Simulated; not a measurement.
# Cs on Ti(0001): change of the work function, part 2 of 5

Wanted: Δφ(θ) for Cs/Ti(0001), starting from the hcp site.

Plane-wave DFT, LDA, built-in PAW (the session's first sound run).

So far, work function, upper face (eV): step 2 (the clean slab) 4.52.

## 3. Adsorbate added, k-mesh 4×4×1, coverage 0.111 ML

System of this step: Cs/Ti(0001). The cell holds 37 atoms: 36 Ti and 1 Cs. Its edges and angles: a = 8.850 Å, b = 8.850 Å, c = 28.575 Å, α = 90.0°, β = 90.0°, γ = 60.0°. Vacuum lies along c.

The clean slab as it ended is repeated in the plane and the adsorbate is set on one face; the cell's size fixes the coverage, and the k-mesh shrinks with it to keep the sampling density about even. Adsorbate and upper layers relax, since the dipole depends on the height.

Contents of input.yaml:

```yaml
crystal:
  lattice:
    - [8.8500000001, 0.0, 0.0]
    - [4.425, 7.6643248235, 0.0]
    - [0.0, 0.0, 28.5747473178]
  atoms:
    - { symbol: Ti, position: [0.2222222222, 0.2222222222, 0.3149634151] }
    - { symbol: Ti, position: [0.0, 0.0, 0.3969343936] }
    - { symbol: Ti, position: [0.2222222222, 0.2222222222, 0.4765285056] }
    - { symbol: Ti, position: [0.0, 0.0, 0.5490750999] }
    - { symbol: Ti, position: [0.2222222222, 0.5555555556, 0.3149634151] }
    - { symbol: Ti, position: [0.0, 0.3333333333, 0.3969343936] }
    - { symbol: Ti, position: [0.2222222222, 0.5555555556, 0.4765285056] }
    - { symbol: Ti, position: [0.0, 0.3333333333, 0.5490750999] }
    - { symbol: Ti, position: [0.2222222222, 0.8888888889, 0.3149634151] }
    - { symbol: Ti, position: [0.0, 0.6666666667, 0.3969343936] }
    - { symbol: Ti, position: [0.2222222222, 0.8888888889, 0.4765285056] }
    - { symbol: Ti, position: [0.0, 0.6666666667, 0.5490750999] }
    - { symbol: Ti, position: [0.5555555556, 0.2222222222, 0.3149634151] }
    - { symbol: Ti, position: [0.3333333333, 0.0, 0.3969343936] }
    - { symbol: Ti, position: [0.5555555556, 0.2222222222, 0.4765285056] }
    - { symbol: Ti, position: [0.3333333333, 0.0, 0.5490750999] }
    - { symbol: Ti, position: [0.5555555556, 0.5555555556, 0.3149634151] }
    - { symbol: Ti, position: [0.3333333333, 0.3333333333, 0.3969343936] }
    - { symbol: Ti, position: [0.5555555556, 0.5555555556, 0.4765285056] }
    - { symbol: Ti, position: [0.3333333333, 0.3333333333, 0.5490750999] }
    - { symbol: Ti, position: [0.5555555556, 0.8888888889, 0.3149634151] }
    - { symbol: Ti, position: [0.3333333333, 0.6666666667, 0.3969343936] }
    - { symbol: Ti, position: [0.5555555556, 0.8888888889, 0.4765285056] }
    - { symbol: Ti, position: [0.3333333333, 0.6666666667, 0.5490750999] }
    - { symbol: Ti, position: [0.8888888889, 0.2222222222, 0.3149634151] }
    - { symbol: Ti, position: [0.6666666667, 0.0, 0.3969343936] }
    - { symbol: Ti, position: [0.8888888889, 0.2222222222, 0.4765285056] }
    - { symbol: Ti, position: [0.6666666667, 0.0, 0.5490750999] }
    - { symbol: Ti, position: [0.8888888889, 0.5555555556, 0.3149634151] }
    - { symbol: Ti, position: [0.6666666667, 0.3333333333, 0.3969343936] }
    - { symbol: Ti, position: [0.8888888889, 0.5555555556, 0.4765285056] }
    - { symbol: Ti, position: [0.6666666667, 0.3333333333, 0.5490750999] }
    - { symbol: Ti, position: [0.8888888889, 0.8888888889, 0.3149634151] }
    - { symbol: Ti, position: [0.6666666667, 0.6666666667, 0.3969343936] }
    - { symbol: Ti, position: [0.8888888889, 0.8888888889, 0.4765285056] }
    - { symbol: Ti, position: [0.6666666667, 0.6666666667, 0.5490750999] }
    - { symbol: Cs, position: [0.2222222222, 0.2222222222, 0.6850365849] }
kpoints:
  mp_grid: { grid: [4, 4, 1] }
hamiltonian:
  xc: lda
scf:
  occupations: { method: fermi_dirac, width: 0.1 }
  convergence: { dr2_threshold: 1.0e-08 }
efield:
  axis: 3
  dipole_correction: true
  ramp_position: 0.97
  ramp_width: 0.06
relax:
  f_tol: 0.02
  max_steps: 60
  constraints:
    - { sites: [0, 1, 4, 5, 8, 9, 12, 13, 16, 17, 20, 21, 24, 25, 28, 29, 32, 33] }
output:
  bader: true
  write_potential: true
  write_density: true
  volumetric_format: npy
```

The run is started by

```
> dft run input.yaml --threads 4 --pin off --max-ram 12288MiB --backend cpu --events-out ev --progress --plain --runs-dir out
```

Numbers of over 12 decimals in the logs are rounded to 6 here.

What it wrote:

```text
[...]
Crystal: 37 atoms, lattice volume = 1938.204 Å³
Basis set: ecut = 420 eV, 37817 PW (Γ)
Bands: 265, of which v1, the nominal top of the filled ones, is band 221 counted from 1 (220 counted from 0)
Symmetry: 6 space group operations
[...]
k-points: 4 of 16 (time reversal used)
[...]
SCF iter   1: F=—  HF=-93697.801623 eV  |F-HF|=—  |Δ(HF+E_count)|=         —  Δρ=1.01e-2  dr2=3.86e1  ethr=1.77e-3  p=1.256 e·Å  D=1.17e-1 V/Å  ΔV_dip=-3.35 eV  dr2_dipole=1.63e1  V_vac-E_F(+/−)=1.11/4.46 eV  ⟨swp⟩=10.8  Hψ=5509  notcnv=0
[...]
SCF iter  11: F=-93697.448536 eV  HF=-93697.448536 eV  |F-HF|=4.87e-9  |Δ(HF+E_count)|=   3.48e-9  Δρ=2.84e-7  dr2=5.51e-9  ethr=2.27e-12  p=1.075 e·Å  D=1.00e-1 V/Å  ΔV_dip=-2.87 eV  dr2_dipole=6.66e-10  V_vac-E_F(+/−)=1.74/4.61 eV  ⟨swp⟩=11.2  Hψ=6195  notcnv=0
SCF 1 converged in 11 iterations: F = -93697.448536 eV  dr2 = 5.51e-9
[...]
relax step   1: F+E_penalty+E_count = -93697.44853624 eV  Δ(F+E_penalty+E_count) = +0.000e0 eV  max|allowed force component| = 6.046e-1 eV/Å  Δτ_max = 0.0000 Å  (11 SCF iters, accepted)
[...]
iter 1 solved again at ethr=1.05e-4 eV; its pass at ethr=3.10e-3 eV (dr2=4.64e-1 eV) is discarded
SCF iter   1: F=—  HF=-93697.554534 eV  |F-HF|=—  |Δ(HF+E_count)|=         —  Δρ=2.24e-3  dr2=5.55e-1  ethr=1.05e-4  p=1.075 e·Å  D=1.00e-1 V/Å  ΔV_dip=-2.87 eV  dr2_dipole=3.66e-2  V_vac-E_F(+/−)=1.74/4.61 eV  ⟨swp⟩=1.0  Hψ=2881  notcnv=0
[...]
eigensolver tolerance schedule calibrated: the retry pair's looser diagonalisation under-reported the residual by θ = 0.16 (0.11/decade); ethr = c·dr2/N_el runs at the constant in force after the calibration composes with the one it found (an armed cap, an earlier calibration), c = 8.1e-2
[...]
SCF iter   2: F=—  HF=-93697.533977 eV  |F-HF|=—  |Δ(HF+E_count)|=   2.06e-2  Δρ=1.10e-3  dr2=8.95e-2  ethr=1.02e-4  p=1.031 e·Å  D=9.63e-2 V/Å  ΔV_dip=-2.75 eV  dr2_dipole=6.31e-4  V_vac-E_F(+/−)=1.86/4.61 eV  ⟨swp⟩=2.0  Hψ=1379  notcnv=0
[...]
SCF iter   9: F=-93697.528691 eV  HF=-93697.528691 eV  |F-HF|=6.40e-10  |Δ(HF+E_count)|=   3.19e-9  Δρ=2.69e-7  dr2=3.55e-9  ethr=1.83e-12  p=1.031 e·Å  D=9.63e-2 V/Å  ΔV_dip=-2.75 eV  dr2_dipole=2.29e-10  V_vac-E_F(+/−)=1.86/4.61 eV  ⟨swp⟩=12.8  Hψ=9270  notcnv=0
SCF 2 converged in 9 iterations: F = -93697.528691 eV  dr2 = 3.55e-9
[...]
relax step   2: F+E_penalty+E_count = -93697.52869066 eV  Δ(F+E_penalty+E_count) = -8.015e-2 eV  max|allowed force component| = 5.397e-1 eV/Å  Δτ_max = 0.1077 Å  (9 SCF iters, accepted)
SCF iter   1: F=—  HF=-93697.630964 eV  |F-HF|=—  |Δ(HF+E_count)|=         —  Δρ=1.84e-3  dr2=6.72e-1  ethr=1.94e-3  p=1.031 e·Å  D=9.63e-2 V/Å  ΔV_dip=-2.75 eV  dr2_dipole=1.75e-1  V_vac-E_F(+/−)=1.87/4.62 eV  ⟨swp⟩=3.0  Hψ=1875  notcnv=0
[...]
SCF iter   9: F=-93697.618504 eV  HF=-93697.618504 eV  |F-HF|=1.46e-11  |Δ(HF+E_count)|=   4.16e-9  Δρ=2.43e-7  dr2=3.21e-9  ethr=2.27e-12  p=0.951 e·Å  D=8.88e-2 V/Å  ΔV_dip=-2.54 eV  dr2_dipole=2.78e-10  V_vac-E_F(+/−)=2.07/4.61 eV  ⟨swp⟩=11.2  Hψ=8649  notcnv=0
SCF 3 converged in 9 iterations: F = -93697.618504 eV  dr2 = 3.21e-9
relax step   3: F+E_penalty+E_count = -93697.61850414 eV  Δ(F+E_penalty+E_count) = -8.981e-2 eV  max|allowed force component| = 3.138e-1 eV/Å  Δτ_max = 0.1949 Å  (9 SCF iters, accepted)
[...]
relax step   4: F+E_penalty+E_count = -93697.65776900 eV  Δ(F+E_penalty+E_count) = -3.926e-2 eV  max|allowed force component| = 5.708e-2 eV/Å  Δτ_max = 0.1950 Å  (9 SCF iters, accepted)
[...]
relax step   5: F+E_penalty+E_count = -93697.65696418 eV  Δ(F+E_penalty+E_count) = +8.048e-4 eV  max|allowed force component| = 5.751e-2 eV/Å  Δτ_max = 0.0488 Å  (9 SCF iters, rejected (line search))
[...]
relax step   6: F+E_penalty+E_count = -93697.65947399 eV  Δ(F+E_penalty+E_count) = -1.705e-3 eV  max|allowed force component| = 2.910e-2 eV/Å  Δτ_max = 0.0244 Å  (9 SCF iters, accepted)
SCF iter   1: F=—  HF=-93697.659090 eV  |F-HF|=—  |Δ(HF+E_count)|=         —  Δρ=3.73e-4  dr2=1.74e-2  ethr=1.78e-4  p=0.869 e·Å  D=8.11e-2 V/Å  ΔV_dip=-2.32 eV  dr2_dipole=6.47e-5  V_vac-E_F(+/−)=2.30/4.61 eV  ⟨swp⟩=1.8  Hψ=1375  notcnv=0
[...]
SCF iter   7: F=-93697.660073 eV  HF=-93697.660073 eV  |F-HF|=2.81e-9  |Δ(HF+E_count)|=   3.22e-8  Δρ=5.18e-7  dr2=8.71e-9  ethr=2.27e-12  p=0.860 e·Å  D=8.03e-2 V/Å  ΔV_dip=-2.30 eV  dr2_dipole=5.94e-12  V_vac-E_F(+/−)=2.32/4.61 eV  ⟨swp⟩=11.8  Hψ=8591  notcnv=0
SCF 7 converged in 7 iterations: F = -93697.660073 eV  dr2 = 8.71e-9
relax step   7: F+E_penalty+E_count = -93697.66007282 eV  Δ(F+E_penalty+E_count) = -5.988e-4 eV  max|allowed force component| = 1.804e-3 eV/Å  Δτ_max = 0.0258 Å  (7 SCF iters, accepted)
NSCF: frozen V_eff on 4 k-points
[...]
WARN: The output density's exchange-correlation potential varies sharply where the density is thin. Do not read a vacuum level from v_tot or v_xc, or from such a field of the output density. On a cell that repeats whose density bears no net charge and no dipole along the vacuum's axis use v_es (v_loc + v_h of the components); under efield.dipole_correction with no amplitude use v_es + v_field, which holds any externa [...]
SCF converged after 7 iterations
Free energy (F): -93697.660073 eV
[...]
Internal energy: -93695.430828 eV  (E = F + TS)
E sigma→0 (E₀):  -93696.545450 eV
Entropy (-TS):   -2.229245 eV (-60.250 meV/atom)
Fermi energy:    2.218588 eV
Dipole field:    D = 0.080326 V/Å  (p = 0.860384 e·Å, saw-weighted, corrected)
Work function:   Φ+ = 2.3181 eV   Φ− = 4.6134 eV
[...]
--- Forces (eV/Å), atoms counted from 1 ---
  atom   1  Ti     0.00000000    -0.00000000     0.92579003
  atom   2  Ti    -0.01991862    -0.01150002    -0.90562201
  atom   3  Ti     0.00000000    -0.00000000    -0.00127494
  atom   4  Ti     0.00038643     0.00022310    -0.00017509
  atom   5  Ti    -0.00373180    -0.00994857     0.94040741
  atom   6  Ti    -0.05571985     0.03216987    -0.98133184
  atom   7  Ti    -0.00008337    -0.00014417    -0.00045415
  atom   8  Ti    -0.00081809     0.00047233    -0.00129514
  atom   9  Ti     0.00674982     0.00820612     0.94040741
  atom  10  Ti    -0.00000000     0.02300004    -0.90562201
  atom  11  Ti     0.00008317     0.00014428    -0.00045415
  atom  12  Ti     0.00000000    -0.00044621    -0.00017509
  atom  13  Ti    -0.01048162     0.00174245     0.94040741
  atom  14  Ti     0.00000000    -0.06433974    -0.98133184
  atom  15  Ti    -0.00016653    -0.00000012    -0.00045415
  atom  16  Ti     0.00000000    -0.00094465    -0.00129514
  atom  17  Ti     0.00000000    -0.00000000     0.95586749
  atom  18  Ti     0.05571985     0.03216987    -0.98133184
  atom  19  Ti     0.00000000    -0.00000000    -0.00114825
  atom  20  Ti     0.00081809     0.00047233    -0.00129514
  atom  21  Ti    -0.00674982     0.00820612     0.94040741
  atom  22  Ti     0.04219773    -0.02436287    -0.93557585
  atom  23  Ti    -0.00008317     0.00014428    -0.00045415
  atom  24  Ti    -0.00038987     0.00022509     0.00003287
  atom  25  Ti     0.01048162     0.00174245     0.94040741
  atom  26  Ti     0.01991862    -0.01150002    -0.90562201
  atom  27  Ti     0.00016653    -0.00000012    -0.00045415
  atom  28  Ti    -0.00038643     0.00022310    -0.00017509
  atom  29  Ti     0.00373180    -0.00994857     0.94040741
  atom  30  Ti    -0.00000000     0.04872574    -0.93557585
  atom  31  Ti     0.00008337    -0.00014417    -0.00045415
  atom  32  Ti     0.00000000    -0.00045018     0.00003287
  atom  33  Ti     0.00000000    -0.00000000     0.95090870
  atom  34  Ti    -0.04219773    -0.02436287    -0.93557585
  atom  35  Ti     0.00000000    -0.00000000     0.00041193
  atom  36  Ti     0.00038987     0.00022509     0.00003287
  atom  37  Cs     0.00000000    -0.00000000     0.00180421
  max |Σ_I F_I| component: 1.78e-4 eV/Å
--- Band table (eV) ---
  k-point 0: bands = [... 217 lower, 2.1905, 2.2254, 2.2255, 2.2901, 2.2901, 2.3125, 2.3131, 2.3131, ... 40 higher]
  k-point 1: bands = [... 217 lower, 2.1625, 2.1634, 2.1828, 2.1905, 2.2382, 2.3002, 2.3029, 2.3331, ... 40 higher]
  k-point 2: bands = [... 217 lower, 2.0938, 2.1137, 2.2212, 2.2223, 2.2264, 2.2325, 2.3019, 2.3201, ... 40 higher]
  k-point 3: bands = [... 217 lower, 2.1039, 2.1987, 2.2095, 2.2208, 2.2222, 2.2646, 2.3054, 2.3223, ... 40 higher]
--- Relaxed structure (7 steps of the walk, 6 accepted, 0 SCFs on fresh bases) ---
  F+E_penalty+E_count = -93697.66007282 eV   max|allowed force component| = 1.804e-3 eV/Å
  atoms:
    - { symbol: Ti, position: [0.222222, 0.222222, 0.3149634151] }
    - { symbol: Ti, position: [-1.1111125783211263e-11, -1.1111125783211261e-11, 0.3969343936] }
    - { symbol: Ti, position: [0.222222, 0.222222, 0.474513] }
    - { symbol: Ti, position: [0.00144308, 0.00144308, 0.550752] }
    - { symbol: Ti, position: [0.222222, 0.555556, 0.3149634151] }
    - { symbol: Ti, position: [2.2222224060897133e-11, 0.333333, 0.3969343936] }
    - { symbol: Ti, position: [0.220349, 0.558329, 0.476464] }
    - { symbol: Ti, position: [0.00297659, 0.331845, 0.547631] }
    - { symbol: Ti, position: [0.222222, 0.888889, 0.3149634151] }
    - { symbol: Ti, position: [-1.1111056519297335e-11, 0.666667, 0.3969343936] }
    - { symbol: Ti, position: [0.220349, 0.887990, 0.476464] }
    - { symbol: Ti, position: [0.00144308, 0.663781, 0.550752] }
    - { symbol: Ti, position: [0.555556, 0.222222, 0.3149634151] }
    - { symbol: Ti, position: [0.333333, 2.2222210308134437e-11, 0.3969343936] }
    - { symbol: Ti, position: [0.558329, 0.220349, 0.476464] }
    - { symbol: Ti, position: [0.331845, 0.00297659, 0.547631] }
    - { symbol: Ti, position: [0.555556, 0.555556, 0.3149634151] }
    - { symbol: Ti, position: [0.333333, 0.333333, 0.3969343936] }
    - { symbol: Ti, position: [0.555556, 0.555556, 0.477828] }
    - { symbol: Ti, position: [0.331845, 0.331845, 0.547631] }
    - { symbol: Ti, position: [0.555556, 0.888889, 0.3149634151] }
    - { symbol: Ti, position: [0.333333, 0.666667, 0.3969343936] }
    - { symbol: Ti, position: [0.558329, 0.887990, 0.476464] }
    - { symbol: Ti, position: [0.330696, 0.667985, 0.550440] }
    - { symbol: Ti, position: [0.888889, 0.222222, 0.3149634151] }
    - { symbol: Ti, position: [0.666667, -1.1111125783211258e-11, 0.3969343936] }
    - { symbol: Ti, position: [0.887990, 0.220349, 0.476464] }
    - { symbol: Ti, position: [0.663781, 0.00144308, 0.550752] }
    - { symbol: Ti, position: [0.888889, 0.555556, 0.3149634151] }
    - { symbol: Ti, position: [0.666667, 0.333333, 0.3969343936] }
    - { symbol: Ti, position: [0.887990, 0.558329, 0.476464] }
    - { symbol: Ti, position: [0.667985, 0.330696, 0.550440] }
    - { symbol: Ti, position: [0.888889, 0.888889, 0.3149634151] }
    - { symbol: Ti, position: [0.666667, 0.666667, 0.3969343936] }
    - { symbol: Ti, position: [0.888889, 0.888889, 0.477580] }
    - { symbol: Ti, position: [0.667985, 0.667985, 0.550440] }
    - { symbol: Cs, position: [0.222222, 0.222222, 0.665865] }
--- Bader charges: 37 sites ---
  site symbol  charge [e]  shift [e]
     0     Ti     -0.0527     0.0000
     1     Ti      0.0473     0.0000
     2     Ti      0.0387     0.0000
     3     Ti     -0.1466     0.0000
     4     Ti     -0.0527     0.0000
     5     Ti      0.0594     0.0000
     6     Ti      0.0890     0.0000
     7     Ti     -0.1835     0.0000
     8     Ti     -0.0527     0.0000
     9     Ti      0.0474     0.0000
    10     Ti      0.0890     0.0000
    11     Ti     -0.1466     0.0000
    12     Ti     -0.0527     0.0000
    13     Ti      0.0594     0.0000
    14     Ti      0.0890     0.0000
    15     Ti     -0.1835     0.0000
    16     Ti     -0.0530     0.0000
    17     Ti      0.0595     0.0000
    18     Ti      0.1347     0.0000
    19     Ti     -0.1835     0.0000
    20     Ti     -0.0527     0.0000
    21     Ti      0.0410     0.0000
    22     Ti      0.0891     0.0000
    23     Ti     -0.1404     0.0000
    24     Ti     -0.0527     0.0000
    25     Ti      0.0474     0.0000
    26     Ti      0.0890     0.0000
    27     Ti     -0.1466     0.0000
    28     Ti     -0.0527     0.0000
    29     Ti      0.0410     0.0000
    30     Ti      0.0890     0.0000
    31     Ti     -0.1403     0.0000
    32     Ti     -0.0518     0.0000
    33     Ti      0.0410     0.0000
    34     Ti      0.0995     0.0000
    35     Ti     -0.1404     0.0000
    36     Cs      0.6344     0.0000
  estimated error of the sums over rays = 5.4e-4 e
```

Elapsed: 15 min, on 4 threads of Arm Neoverse V1, shared host; peak memory 8.2 GiB.

Relaxation path:

| step | energy less that of the first step (eV) | largest force component (eV/Å) |
| --- | --- | --- |
| 1 | 0.0000 | 0.6047 |
| 2 | -0.0802 | 0.5397 |
| 3 | -0.1700 | 0.3138 |
| 4 | -0.2092 | 0.0571 |
| 5 | -0.2084 | 0.0575 |
| 6 | -0.2109 | 0.0291 |
| 7 | -0.2115 | 0.0018 |

Relaxation step 5 was tried and not accepted.

The run keeps the 6 symmetry operations that it works with, so distortions that break them were not tested.

The atoms that moved most (Å):

| atom | dx | dy | dz | length |
| --- | --- | --- | --- | --- |
| Cs37 | 0.000 | 0.000 | -0.548 | 0.548 |
| Ti3 | 0.000 | 0.000 | -0.058 | 0.058 |
| Ti12 | 0.000 | -0.022 | 0.048 | 0.053 |
| Ti4 | 0.019 | 0.011 | 0.048 | 0.053 |
| Ti28 | -0.019 | 0.011 | 0.048 | 0.053 |
| Ti8 | 0.020 | -0.011 | -0.041 | 0.047 |
| Ti16 | 0.000 | 0.023 | -0.041 | 0.047 |
| Ti20 | -0.020 | -0.011 | -0.041 | 0.047 |

The relaxed structure:

```cif
data_structure
_symmetry_space_group_name_H-M 'P 1'
_symmetry_Int_Tables_number 1
_cell_length_a 8.8500
_cell_length_b 8.8500
_cell_length_c 28.5747
_cell_angle_alpha 90.000
_cell_angle_beta 90.000
_cell_angle_gamma 60.000
_cell_volume 1938.20
loop_
_atom_site_label
_atom_site_type_symbol
_atom_site_fract_x
_atom_site_fract_y
_atom_site_fract_z
_atom_site_occupancy
Ti1 Ti 0.22222 0.22222 0.31496 1
Ti2 Ti 0.00000 0.00000 0.39693 1
Ti3 Ti 0.22222 0.22222 0.47451 1
Ti4 Ti 0.00144 0.00144 0.55075 1
Ti5 Ti 0.22222 0.55556 0.31496 1
Ti6 Ti 0.00000 0.33333 0.39693 1
Ti7 Ti 0.22035 0.55833 0.47646 1
Ti8 Ti 0.00298 0.33185 0.54763 1
Ti9 Ti 0.22222 0.88889 0.31496 1
Ti10 Ti 0.00000 0.66667 0.39693 1
Ti11 Ti 0.22035 0.88799 0.47646 1
Ti12 Ti 0.00144 0.66378 0.55075 1
Ti13 Ti 0.55556 0.22222 0.31496 1
Ti14 Ti 0.33333 0.00000 0.39693 1
Ti15 Ti 0.55833 0.22035 0.47646 1
Ti16 Ti 0.33185 0.00298 0.54763 1
Ti17 Ti 0.55556 0.55556 0.31496 1
Ti18 Ti 0.33333 0.33333 0.39693 1
Ti19 Ti 0.55556 0.55556 0.47783 1
Ti20 Ti 0.33185 0.33185 0.54763 1
Ti21 Ti 0.55556 0.88889 0.31496 1
Ti22 Ti 0.33333 0.66667 0.39693 1
Ti23 Ti 0.55833 0.88799 0.47646 1
Ti24 Ti 0.33070 0.66799 0.55044 1
Ti25 Ti 0.88889 0.22222 0.31496 1
Ti26 Ti 0.66667 0.00000 0.39693 1
Ti27 Ti 0.88799 0.22035 0.47646 1
Ti28 Ti 0.66378 0.00144 0.55075 1
Ti29 Ti 0.88889 0.55556 0.31496 1
Ti30 Ti 0.66667 0.33333 0.39693 1
Ti31 Ti 0.88799 0.55833 0.47646 1
Ti32 Ti 0.66799 0.33070 0.55044 1
Ti33 Ti 0.88889 0.88889 0.31496 1
Ti34 Ti 0.66667 0.66667 0.39693 1
Ti35 Ti 0.88889 0.88889 0.47758 1
Ti36 Ti 0.66799 0.66799 0.55044 1
Cs37 Cs 0.22222 0.22222 0.66586 1
```

Numbers from this step:

* energy at zero smearing: -93696.5455 eV
* work function, upper face: 2.318 eV
* work function, lower face: 4.613 eV
* dipole along the normal: 0.8604 e·Å
* step between the vacuum levels: -2.295 eV

Running mean over 2.342 Å of the planar mean; the ramp of the sawtooth is left out. Electron's electrostatic potential energy less the Fermi level against z:

| z (Å) | electron's electrostatic potential energy less the Fermi level (eV) |
| --- | --- |
| 3.5 | 4.61 |
| 4.0 | 4.61 |
| 4.5 | 4.61 |
| 5.0 | 4.59 |
| 5.5 | 4.56 |
| 6.0 | 4.43 |
| 6.5 | 4.08 |
| 7.0 | 3.11 |
| 7.5 | 0.591 |
| 8.0 | -2.93 |
| 8.5 | -5.69 |
| 9.0 | -6.54 |
| 9.5 | -6.51 |
| 10.0 | -6.39 |
| 10.5 | -6.34 |
| 11.0 | -6.37 |
| 11.5 | -6.50 |
| 12.0 | -6.77 |
| 12.5 | -6.88 |
| 13.0 | -6.73 |
| 13.5 | -6.61 |
| 14.0 | -7.21 |
| 14.5 | -7.91 |
| 15.0 | -7.82 |
| 15.5 | -7.04 |
| 16.0 | -6.23 |
| 16.5 | -4.26 |
| 17.0 | -1.12 |
| 17.5 | 1.41 |
| 18.0 | 2.17 |
| 18.5 | 1.93 |
| 19.0 | 1.58 |
| 19.5 | 1.47 |
| 20.0 | 1.62 |
| 20.5 | 1.90 |
| 21.0 | 2.16 |
| 21.5 | 2.28 |
| 22.0 | 2.30 |
| 22.5 | 2.31 |
| 23.0 | 2.32 |
| 23.5 | 2.32 |
| 24.0 | 2.32 |
| 24.5 | 2.32 |
| 25.0 | 2.32 |

The relaxation took 7 steps and lowered the energy by 0.21 eV; the largest force on the free atoms ends at 0.0018 eV/Å.

The covered face has 2.32 eV, -2.20 eV against the clean one; the bare back face has moved by +0.00 eV, a measure of how thin the slab is.

(Part 2 of 5 ends here.)

[Logs are printed without paths, hosts, clocks, repeated set-up lines and the standing remarks that a program may print on its own settings, such as how far it seeks lower states.]

[Hosts, paths, dates, database ids (printed as entryN), source tags and the programs' standing remarks are cut or masked in the printed files.]

[Maps of the electrostatic potential energy from the program leave out the sawtooth potential of an applied field or a dipole correction, so their vacuum need not be flat; planar profiles and work functions include it.]
